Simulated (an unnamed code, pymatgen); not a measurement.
## An unknown phase: cell and symmetry from its lines

Radiation: neutrons of λ = 1.5402 Å (absorption by In left out). One phase. It contains Te, In, Ag and As. Its calculated density is 7.09 g/cm³.

Calculated pattern (pymatgen): kinematic powder neutron diffraction, constant wavelength, bound coherent scattering lengths of natural elements, Lorentz factor 1/(sin² θ cos θ), nuclear scattering alone, isotropic B of 0.76 Å² (Te), 0.71 Å² (In), 0.7 Å² (Ag) and 1.07 Å² (As). Listed are lines of intensity 0.1 or more between 0° and 45°.

| 2θ (°) | d (Å) | I |
| --- | --- | --- |
| 14.677 | 6.0292 | 0.6 |
| 16.566 | 5.3455 | 1.7 |
| 21.046 | 4.2168 | 0.6 |
| 26.718 | 3.3331 | 0.3 |
| 29.601 | 3.0146 | 50.7 |
| 29.935 | 2.9817 | 100.0 |
| 33.492 | 2.6727 | 0.5 |
| 34.403 | 2.6040 | 0.8 |
| 36.604 | 2.4524 | 0.3 |
| 40.296 | 2.2358 | 0.8 |
| 40.551 | 2.2223 | 0.3 |
| 42.602 | 2.1199 | 99.6 |
| 42.846 | 2.1084 | 49.6 |

Find the lattice, the cell and the symmetry.

A cell with tetragonal axes accounts for every line: 1/d² = (h² + k²)/a² + l²/c². Least squares over the listed lines gives 1/a² = 0.028119 and 1/c² = 0.006877 Å⁻².

| 2θ (°) | 1/d² obs | hkl | 1/d² calc |
| --- | --- | --- | --- |
| 14.677 | 0.02751 | 002 | 0.02751 |
| 16.566 | 0.03500 | 101 | 0.03500 |
| 21.046 | 0.05624 | 110 | 0.05624 |
| 26.718 | 0.09002 | 103 | 0.09002 |
| 29.601 | 0.11004 | 004 | 0.11004 |
| 29.935 | 0.11248 | 200 | 0.11248 |
| 33.492 | 0.13998 | 202 | 0.13999 |
| 34.403 | 0.14747 | 211 | 0.14747 |
| 36.604 | 0.16628 | 114 | 0.16628 |
| 40.296 | 0.20005 | 105 | 0.20005 |
| 40.551 | 0.20249 | 213 | 0.20249 |
| 42.602 | 0.22251 | 204 | 0.22251 |
| 42.846 | 0.22495 | 220 | 0.22495 |

Cell: a = 5.9635 Å, c = 12.0583 Å; volume 428.8 Å³.

All indices obey h+k+l=2n, so the lattice is body-centred (I). The space group sets no further condition on zones or rows. Absences alone leave I4, I-4, I4/m, I422, I4mm, I-4m2, I-42m and I4/mmm; intensities must choose among them.

The cell's mass is ρV/1.6605 = 1832 u, which 2 × InAg2Te4As (915.88 u each) matches.

Structure used (InAg2Te4As, I-4m2 (no. 119)):

| site | atom | x | y | z |
| --- | --- | --- | --- | --- |
| 4e | Te | 0 | 0 | 0.2522 |
| 4f | Te | 0 | 1/2 | 0.0066 |
| 2a | In | 0 | 0 | 0 |
| 2d | Ag | 1/2 | 0 | 1/4 |
| 2b | Ag | 1/2 | 1/2 | 0 |
| 2c | As | 0 | 1/2 | 1/4 |

The structure is made up (other elements in a known structure type) and was relaxed with DFT (PBE) in that symmetry; it need not be stable.

Run times and hardware (InAg2Te4As), all on 4 threads of Arm Neoverse V2, shared host:

| program | run | level | atoms | k-mesh | cutoff | wall time |
| --- | --- | --- | --- | --- | --- | --- |
| pymatgen | neutron powder pattern | – | – | – | – | 1.4 s |
| unnamed code | cell relaxation | PBE | 8 | 7×7×7 | 420 eV | 61 s |

[A formula made up here can match a known compound.]
